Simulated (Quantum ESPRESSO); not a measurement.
# 1T-ZrSSe, 1 layer, stepped through biaxial strain, part 5 of 7

What law, if any, do the results for 1T-ZrSSe, 1 layer follow against biaxial strain?

Quantum ESPRESSO 7.5; plane-wave DFT, PBE, GBRV ultrasoft pseudopotentials.

So far. Step 3 (Relaxation with pw.x, -4 %): The relaxation lowers the energy by 18 meV an atom. Step 6 (Bands along a path, -4 %): Along this path the valence top lies at Γ and the conduction bottom at M.

## 7. Relaxing the ions, -3 %

The input, m1.relax.in:

```
&control
  prefix = 'm1.relax'
  outdir = './out'
  pseudo_dir = './pseudo'
  nstep = 40
  forc_conv_thr = 0.0003
  calculation = 'relax'
  tstress = .true.
/
&system
  ibrav = 0
  nat = 3
  ntyp = 3
  ecutwfc = 50
  ecutrho = 250
  occupations = 'smearing'
  smearing = 'fd'
  degauss = 0.002
/
&electrons
  conv_thr = 1e-09
  mixing_beta = 0.4
  electron_maxstep = 120
  mixing_mode = 'plain'
/
&ions
/
ATOMIC_SPECIES
  Se  78.9710  se_pbe_v1.uspp.F.UPF
  Zr  91.2240  zr_pbe_v1.uspp.F.UPF
  S   32.0600  s_pbe_v1.4.uspp.F.UPF
CELL_PARAMETERS angstrom
  3.62786391524000 0.00000000000000 0.00000000000000
  -1.81393195762000 3.14182231275000 0.00000000000000
  0.00000000000000 0.00000000000000 18.30225778000000
ATOMIC_POSITIONS crystal
  Se  0.666666666700 0.333333333300 0.417251710600
  Zr  0.000000000000 0.000000000000 0.506841822500
  S   0.333333333300 0.666666666700 0.582657100300
K_POINTS automatic
  12 12 1 0 0 0
```

Launch:

```bash
> OMP_NUM_THREADS=1 mpirun -n 4 pw.x -nk 4 -in m1.relax.in > m1.relax.out
```

The log of the run:

```text
[banner, memory and clock lines left out]
Program PWSCF v.7.5 starts
[...]
Message from routine setup:
[...]
number of electrons       =        24.00
     number of Kohn-Sham states=           16
     kinetic-energy cutoff     =      50.0000  Ry
     charge density cutoff     =     250.0000  Ry
[...]
number of k points=    19  Fermi-Dirac smearing, width (Ry)=  0.0020
[...]
Dense  grid:    93919 G-vectors     FFT dimensions: (  36,  36, 180)
[...]
negative rho (up, down):  6.024E-02 0.000E+00
     Starting wfcs are   21 randomized atomic wfcs
[...]
negative rho (up, down):  6.128E-02 0.000E+00
[...]
estimated scf accuracy    <       0.14555976 Ry
[...]
negative rho (up, down):  6.210E-02 0.000E+00
[...]
estimated scf accuracy    <       0.01988839 Ry
[...]
negative rho (up, down):  6.249E-02 0.000E+00
[...]
estimated scf accuracy    <       0.01019441 Ry
[...]
negative rho (up, down):  6.272E-02 0.000E+00
[...]
estimated scf accuracy    <       0.00208849 Ry
[...]
negative rho (up, down):  6.310E-02 0.000E+00
[...]
estimated scf accuracy    <       0.00147142 Ry
[...]
negative rho (up, down):  6.310E-02 0.000E+00
[...]
estimated scf accuracy    <       0.00008070 Ry
[...]
negative rho (up, down):  6.309E-02 0.000E+00
[...]
estimated scf accuracy    <       0.00000912 Ry
[...]
negative rho (up, down):  6.308E-02 0.000E+00
[...]
estimated scf accuracy    <       0.00000405 Ry
[...]
negative rho (up, down):  6.308E-02 0.000E+00
[...]
estimated scf accuracy    <       0.00000013 Ry
[...]
negative rho (up, down):  6.308E-02 0.000E+00
[...]
estimated scf accuracy    <       0.00000004 Ry
[...]
negative rho (up, down):  6.308E-02 0.000E+00
[...]
estimated scf accuracy    <          4.5E-09 Ry
[...]
negative rho (up, down):  6.308E-02 0.000E+00
[...]
the Fermi energy is    -0.8774 ev
!    total energy              =    -167.16906218 Ry
     estimated scf accuracy    <          6.9E-10 Ry
     smearing contrib. (-TS)   =      -0.00000022 Ry
     internal energy E=F+TS    =    -167.16906197 Ry
[...]
one-electron contribution =    -632.76407688 Ry
     hartree contribution      =     317.21682410 Ry
     xc contribution           =     -56.04189917 Ry
     ewald contribution        =     204.42008999 Ry
     convergence has been achieved in  12 iterations
     negative rho (up, down):  6.308E-02 0.000E+00
[...]
Total force =     0.032593     Total SCF correction =     0.000076
[...]
negative rho (up, down):  6.308E-02 0.000E+00
[...]
negative rho (up, down):  6.303E-02 0.000E+00
[...]
negative rho (up, down):  6.303E-02 0.000E+00
[...]
estimated scf accuracy    <       0.00011345 Ry
[...]
negative rho (up, down):  6.303E-02 0.000E+00
[...]
estimated scf accuracy    <       0.00008561 Ry
[...]
negative rho (up, down):  6.303E-02 0.000E+00
[...]
estimated scf accuracy    <       0.00000196 Ry
[...]
negative rho (up, down):  6.303E-02 0.000E+00
[...]
estimated scf accuracy    <       0.00000216 Ry
[...]
negative rho (up, down):  6.303E-02 0.000E+00
[...]
estimated scf accuracy    <       0.00000034 Ry
[...]
negative rho (up, down):  6.303E-02 0.000E+00
[...]
estimated scf accuracy    <       0.00000006 Ry
[...]
negative rho (up, down):  6.302E-02 0.000E+00
[...]
estimated scf accuracy    <          3.3E-09 Ry
[...]
negative rho (up, down):  6.302E-02 0.000E+00
[...]
the Fermi energy is    -0.8863 ev
!    total energy              =    -167.16999424 Ry
     estimated scf accuracy    <          5.8E-10 Ry
     smearing contrib. (-TS)   =      -0.00000038 Ry
     internal energy E=F+TS    =    -167.16999386 Ry
[...]
one-electron contribution =    -630.66348694 Ry
     hartree contribution      =     316.16113707 Ry
     xc contribution           =     -56.02746301 Ry
     ewald contribution        =     203.35981901 Ry
     convergence has been achieved in   8 iterations
     negative rho (up, down):  6.302E-02 0.000E+00
[...]
Total force =     0.024627     Total SCF correction =     0.000066
[...]
negative rho (up, down):  6.302E-02 0.000E+00
[...]
negative rho (up, down):  6.300E-02 0.000E+00
[...]
negative rho (up, down):  6.300E-02 0.000E+00
[...]
estimated scf accuracy    <       0.00013587 Ry
[...]
negative rho (up, down):  6.300E-02 0.000E+00
[...]
estimated scf accuracy    <       0.00010787 Ry
[...]
negative rho (up, down):  6.300E-02 0.000E+00
[...]
estimated scf accuracy    <       0.00000242 Ry
[...]
negative rho (up, down):  6.299E-02 0.000E+00
[...]
estimated scf accuracy    <       0.00000318 Ry
[...]
negative rho (up, down):  6.299E-02 0.000E+00
[...]
estimated scf accuracy    <       0.00000106 Ry
[...]
negative rho (up, down):  6.299E-02 0.000E+00
[...]
estimated scf accuracy    <       0.00000006 Ry
[...]
negative rho (up, down):  6.299E-02 0.000E+00
[...]
estimated scf accuracy    <          2.4E-09 Ry
[...]
negative rho (up, down):  6.299E-02 0.000E+00
[...]
estimated scf accuracy    <          4.8E-10 Ry
[...]
negative rho (up, down):  6.299E-02 0.000E+00
[...]
the Fermi energy is    -0.8947 ev
!    total energy              =    -167.17072882 Ry
     estimated scf accuracy    <          6.9E-11 Ry
     smearing contrib. (-TS)   =      -0.00000072 Ry
     internal energy E=F+TS    =    -167.17072810 Ry
[...]
one-electron contribution =    -628.31912792 Ry
     hartree contribution      =     314.98369041 Ry
     xc contribution           =     -56.01146543 Ry
     ewald contribution        =     202.17617483 Ry
     convergence has been achieved in   9 iterations
     negative rho (up, down):  6.299E-02 0.000E+00
[...]
Total force =     0.015889     Total SCF correction =     0.000025
[...]
negative rho (up, down):  6.299E-02 0.000E+00
[...]
negative rho (up, down):  6.297E-02 0.000E+00
[...]
negative rho (up, down):  6.297E-02 0.000E+00
[...]
estimated scf accuracy    <       0.00031772 Ry
[...]
negative rho (up, down):  6.296E-02 0.000E+00
[...]
estimated scf accuracy    <       0.00027897 Ry
[...]
negative rho (up, down):  6.296E-02 0.000E+00
[...]
estimated scf accuracy    <       0.00000704 Ry
[...]
negative rho (up, down):  6.295E-02 0.000E+00
[...]
estimated scf accuracy    <       0.00001145 Ry
[...]
negative rho (up, down):  6.295E-02 0.000E+00
[...]
estimated scf accuracy    <       0.00000320 Ry
[...]
negative rho (up, down):  6.295E-02 0.000E+00
[...]
estimated scf accuracy    <       0.00000013 Ry
[...]
negative rho (up, down):  6.295E-02 0.000E+00
[...]
estimated scf accuracy    <       0.00000001 Ry
[...]
negative rho (up, down):  6.295E-02 0.000E+00
[...]
estimated scf accuracy    <          3.1E-09 Ry
[...]
negative rho (up, down):  6.295E-02 0.000E+00
[...]
the Fermi energy is    -0.9049 ev
!    total energy              =    -167.17124428 Ry
     estimated scf accuracy    <          6.8E-11 Ry
     smearing contrib. (-TS)   =      -0.00000188 Ry
     internal energy E=F+TS    =    -167.17124240 Ry
[...]
one-electron contribution =    -624.75909728 Ry
     hartree contribution      =     313.19587734 Ry
     xc contribution           =     -55.98740695 Ry
     ewald contribution        =     200.37938449 Ry
     convergence has been achieved in   9 iterations
     negative rho (up, down):  6.295E-02 0.000E+00
[...]
Total force =     0.002972     Total SCF correction =     0.000016
[...]
negative rho (up, down):  6.295E-02 0.000E+00
[...]
negative rho (up, down):  6.296E-02 0.000E+00
[...]
negative rho (up, down):  6.296E-02 0.000E+00
[...]
estimated scf accuracy    <       0.00001522 Ry
[...]
negative rho (up, down):  6.295E-02 0.000E+00
[...]
estimated scf accuracy    <       0.00001398 Ry
[...]
negative rho (up, down):  6.295E-02 0.000E+00
[...]
estimated scf accuracy    <       0.00000055 Ry
[...]
negative rho (up, down):  6.295E-02 0.000E+00
[...]
estimated scf accuracy    <       0.00000039 Ry
[...]
negative rho (up, down):  6.295E-02 0.000E+00
[...]
estimated scf accuracy    <       0.00000008 Ry
[...]
negative rho (up, down):  6.295E-02 0.000E+00
[...]
estimated scf accuracy    <          4.1E-09 Ry
[...]
negative rho (up, down):  6.295E-02 0.000E+00
[...]
estimated scf accuracy    <          3.0E-10 Ry
[...]
negative rho (up, down):  6.295E-02 0.000E+00
[...]
the Fermi energy is    -0.9062 ev
!    total energy              =    -167.17126281 Ry
     estimated scf accuracy    <          3.9E-11 Ry
     smearing contrib. (-TS)   =      -0.00000235 Ry
     internal energy E=F+TS    =    -167.17126046 Ry
[...]
one-electron contribution =    -623.95758931 Ry
     hartree contribution      =     312.79345837 Ry
     xc contribution           =     -55.98202694 Ry
     ewald contribution        =     199.97489742 Ry
     convergence has been achieved in   8 iterations
     negative rho (up, down):  6.295E-02 0.000E+00
[...]
Total force =     0.000378     Total SCF correction =     0.000016
[...]
negative rho (up, down):  6.295E-02 0.000E+00
[...]
negative rho (up, down):  6.296E-02 0.000E+00
[...]
negative rho (up, down):  6.296E-02 0.000E+00
[...]
estimated scf accuracy    <       0.00000004 Ry
[...]
negative rho (up, down):  6.296E-02 0.000E+00
[...]
estimated scf accuracy    <       0.00000014 Ry
[...]
negative rho (up, down):  6.296E-02 0.000E+00
[...]
estimated scf accuracy    <          1.5E-09 Ry
[...]
negative rho (up, down):  6.296E-02 0.000E+00
[...]
estimated scf accuracy    <          1.7E-09 Ry
[...]
negative rho (up, down):  6.296E-02 0.000E+00
[...]
estimated scf accuracy    <          5.0E-10 Ry
[...]
negative rho (up, down):  6.296E-02 0.000E+00
[...]
estimated scf accuracy    <          2.3E-10 Ry
[...]
negative rho (up, down):  6.296E-02 0.000E+00
[...]
the Fermi energy is    -0.9059 ev
!    total energy              =    -167.17126292 Ry
     estimated scf accuracy    <          7.2E-13 Ry
     smearing contrib. (-TS)   =      -0.00000237 Ry
     internal energy E=F+TS    =    -167.17126055 Ry
[...]
one-electron contribution =    -623.94001504 Ry
     hartree contribution      =     312.78474114 Ry
     xc contribution           =     -55.98190801 Ry
     ewald contribution        =     199.96592136 Ry
     convergence has been achieved in   7 iterations
     negative rho (up, down):  6.296E-02 0.000E+00
[...]
Total force =     0.000185     Total SCF correction =     0.000003
[...]
negative rho (up, down):  6.296E-02 0.000E+00
[...]
```

The job ended after 1.9 min (4 MPI ranks of Arm Neoverse V1, shared host; peak memory 0.69 GiB).

The steps of the relaxation:

```
step  energy less that of the first step (eV)  largest force (eV/Å)
   1                                   0.0000                0.6211
   2                                  -0.0127                0.4637
   3                                  -0.0227                0.2946
   4                                  -0.0297                0.0585
   5                                  -0.0299                0.0078
   6                                  -0.0299                0.0039
```

The atoms that moved most (Å):

```csv
atom,dx,dy,dz,length
S3,0.000,0.000,0.053,0.053
Se1,0.000,0.000,-0.049,0.049
```

The relaxed structure:

```xyz
3
Lattice="3.6279 0.0000 0.0000 -1.8139 3.1418 0.0000 0.0000 0.0000 18.3023" Properties=species:S:1:pos:R:3
Se    1.8139    1.0473    7.5872
Zr    0.0000    0.0000    9.2732
S     0.0000    2.0945   10.7165
```

The relaxation lowers the energy by 10 meV an atom.

Numbers from this step:

- free energy: -2274.4809 eV
- Fermi energy: -0.9059 eV

## 8. SCF with pw.x, -3 %

The input, m1.scf.in:

```
&control
  prefix = 'm1.scf'
  outdir = './out'
  pseudo_dir = './pseudo'
  calculation = 'scf'
  tprnfor = .true.
  tefield = .true.
  dipfield = .true.
/
&system
  ibrav = 0
  nat = 3
  ntyp = 3
  ecutwfc = 40
  ecutrho = 200
  occupations = 'smearing'
  smearing = 'fd'
  degauss = 0.002
  edir = 3
  emaxpos = 0.97
  eopreg = 0.04
  eamp = 0.0
  nbnd = 16
/
&electrons
  conv_thr = 1e-09
  mixing_beta = 0.4
  electron_maxstep = 120
  mixing_mode = 'plain'
/
ATOMIC_SPECIES
  Se  78.9710  se_pbe_v1.uspp.F.UPF
  Zr  91.2240  zr_pbe_v1.uspp.F.UPF
  S   32.0600  s_pbe_v1.4.uspp.F.UPF
CELL_PARAMETERS angstrom
  3.62786391524000 0.00000000000000 0.00000000000000
  -1.81393195762000 3.14182231275000 0.00000000000000
  0.00000000000000 0.00000000000000 18.30225778000000
ATOMIC_POSITIONS crystal
  Se  0.666666666700 0.333333333300 0.414552580000
  Zr  0.000000000000 0.000000000000 0.506670239400
  S   0.333333333300 0.666666666700 0.585527814000
K_POINTS automatic
  12 12 1 0 0 0
```

Launch:

```bash
> OMP_NUM_THREADS=1 mpirun -n 4 pw.x -nk 4 -in m1.scf.in > m1.scf.out
```

The log of the run:

```text
[banner, memory and clock lines left out]
Program PWSCF v.7.5 starts
[...]
number of electrons       =        24.00
     number of Kohn-Sham states=           16
     kinetic-energy cutoff     =      40.0000  Ry
     charge density cutoff     =     200.0000  Ry
[...]
number of k points=    74  Fermi-Dirac smearing, width (Ry)=  0.0020
[...]
Dense  grid:    67367 G-vectors     FFT dimensions: (  32,  32, 160)
[...]
negative rho (up, down):  6.108E-02 0.000E+00
[...]
Starting wfcs are   21 randomized atomic wfcs
[...]
negative rho (up, down):  6.184E-02 0.000E+00
[...]
estimated scf accuracy    <       0.14696843 Ry
[...]
negative rho (up, down):  6.245E-02 0.000E+00
[...]
estimated scf accuracy    <       0.02931016 Ry
[...]
negative rho (up, down):  6.278E-02 0.000E+00
[...]
estimated scf accuracy    <       0.02953111 Ry
[...]
negative rho (up, down):  6.295E-02 0.000E+00
[...]
estimated scf accuracy    <       0.01510955 Ry
[...]
negative rho (up, down):  6.340E-02 0.000E+00
[...]
estimated scf accuracy    <       0.00093442 Ry
[...]
negative rho (up, down):  6.341E-02 0.000E+00
[...]
estimated scf accuracy    <       0.00012772 Ry
[...]
negative rho (up, down):  6.339E-02 0.000E+00
[...]
estimated scf accuracy    <       0.00000820 Ry
[...]
negative rho (up, down):  6.339E-02 0.000E+00
[...]
estimated scf accuracy    <       0.00000571 Ry
[...]
negative rho (up, down):  6.339E-02 0.000E+00
[...]
estimated scf accuracy    <       0.00000008 Ry
[...]
negative rho (up, down):  6.339E-02 0.000E+00
[...]
estimated scf accuracy    <       0.00000004 Ry
[...]
negative rho (up, down):  6.339E-02 0.000E+00
[...]
estimated scf accuracy    <          2.9E-09 Ry
[...]
negative rho (up, down):  6.339E-02 0.000E+00
[...]
Total length         33.2028 bohr
[...]
estimated scf accuracy    <          1.1E-09 Ry
[...]
negative rho (up, down):  6.339E-02 0.000E+00
[...]
Computed dipole along edir(3) :
        Dipole               -0.0019 Ry au,         -0.0049 Debye
        Dipole field         -0.0000 Ry au,
        Potential amp.        0.0011 Ry
        Total length         33.2028 bohr
[...]
the Fermi energy is    -0.9057 ev
!    total energy              =    -167.17115190 Ry
     estimated scf accuracy    <          1.1E-10 Ry
     smearing contrib. (-TS)   =      -0.00000237 Ry
     internal energy E=F+TS    =    -167.17114952 Ry
[...]
one-electron contribution =    -623.93924157 Ry
     hartree contribution      =     312.78426300 Ry
     xc contribution           =     -55.98209233 Ry
     ewald contribution        =     199.96592135 Ry
     electric field correction =       0.00000003 Ry
     convergence has been achieved in  13 iterations
     negative rho (up, down):  6.339E-02 0.000E+00
[...]
Total force =     0.000254     Total SCF correction =     0.000030
[...]
```

Run time: 57 s. Hardware: 4 MPI ranks; peak memory 0.59 GiB; 3.8 min of CPU time.

Read from the output:

| Property | Result |
| --- | --- |
| free energy | -2274.4794 eV |
| Fermi energy | -0.9057 eV |
| dipole along the normal | -0.001020 e·Å |
| valence top, on the run's zero | -1.065 eV |
| conduction bottom, on the run's zero | -0.7296 eV |
| gap by band count | 0.3350 eV |

[end of part 5 of 7]

[Logs are printed without paths, hosts, clocks, repeated set-up lines and the standing remarks that a program may print on its own settings, such as how far it seeks lower states.]

[Hosts, paths, dates, database ids (printed as entryN), source tags and the programs' standing remarks are cut or masked in the printed files.]

[Maps of the electrostatic potential energy from the unnamed code leave out the sawtooth potential of an applied field or a dipole correction, so their vacuum need not be flat; planar profiles and work functions include it.]
